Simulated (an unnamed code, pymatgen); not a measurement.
**Powder indexing, worked**

The list is the powder pattern of one crystalline phase, taken with neutrons of λ = 1.494 Å. Its formula is FeSnCl6.

Simulated with pymatgen: kinematic powder neutron diffraction, constant wavelength, bound coherent scattering lengths of natural elements, Lorentz factor 1/(sin² θ cos θ), nuclear scattering alone; no thermal factor. In this Laue class inequivalent planes fall at the same angle; a line is named by one strong member, which may differ between radiations. Listed are lines of intensity 1 or more between 0° and 40°.

2θ in degrees (relative intensity): 16.409 (2.0), 18.615 (23), 25.665 (3.9), 27.202 (4.2), 30.574 (13), 31.280 (100), 37.745 (10)

**Task.** Index the lines, give the cell and say what the absences tell of the space group.

A cell with hexagonal axes accounts for every line: 1/d² = 4(h² + hk + k²)/(3a²) + l²/c². Least squares over the listed lines gives 4/(3a²) = 0.033035 and 1/c² = 0.003460 Å⁻².

| 2θ (°) | 1/d² obs | hkl | 1/d² calc |
| --- | --- | --- | --- |
| 16.409 | 0.03650 | 101 | 0.03649 |
| 18.615 | 0.04688 | 012 | 0.04688 |
| 25.665 | 0.08840 | 104 | 0.08840 |
| 27.202 | 0.09910 | 110 | 0.09910 |
| 30.574 | 0.12457 | 006 | 0.12457 |
| 31.280 | 0.13025 | 113 | 0.13025 |
| 37.745 | 0.18750 | 024 | 0.18750 |

Cell: a = 6.3531 Å, c = 16.9995 Å; volume 594.2 Å³.

All indices obey -h+k+l=3n, so the lattice is rhombohedrally centred (R). The space group sets no further condition on zones or rows. Absences alone leave R3, R-3, R32, R3m and R-3m; intensities must choose among them.

In the model, 3 formula units of FeSnCl6 fill the cell, 24.8 Å³ a site, density 3.25 g/cm³.

The structure behind the pattern is FeSnCl6 in R-3 (no. 148):

| site | atom | x | y | z |
| --- | --- | --- | --- | --- |
| 3a | Sn | 0 | 0 | 0 |
| 3b | Fe | 1/3 | 2/3 | 1/6 |
| 18f | Cl | 0.3158 | 0.3434 | 0.0851 |

The structure is made up (other elements in a known structure type) and was relaxed with DFT (PBE) in that symmetry; it need not be stable.

What the underlying runs cost (FeSnCl6), all on 4 threads of Intel Xeon Platinum 8259CL at 2.50GHz (Skylake/Cascade Lake), shared host:

| program | run | level | atoms | k-mesh | cutoff | wall time |
| --- | --- | --- | --- | --- | --- | --- |
| pymatgen | neutron powder pattern | – | – | – | – | 1.9 s |
| unnamed code | cell relaxation | PBE, spin-polarised | 8 | 5×5×5 | 420 eV | 1.8 min |

[A formula made up here can match a known compound.]
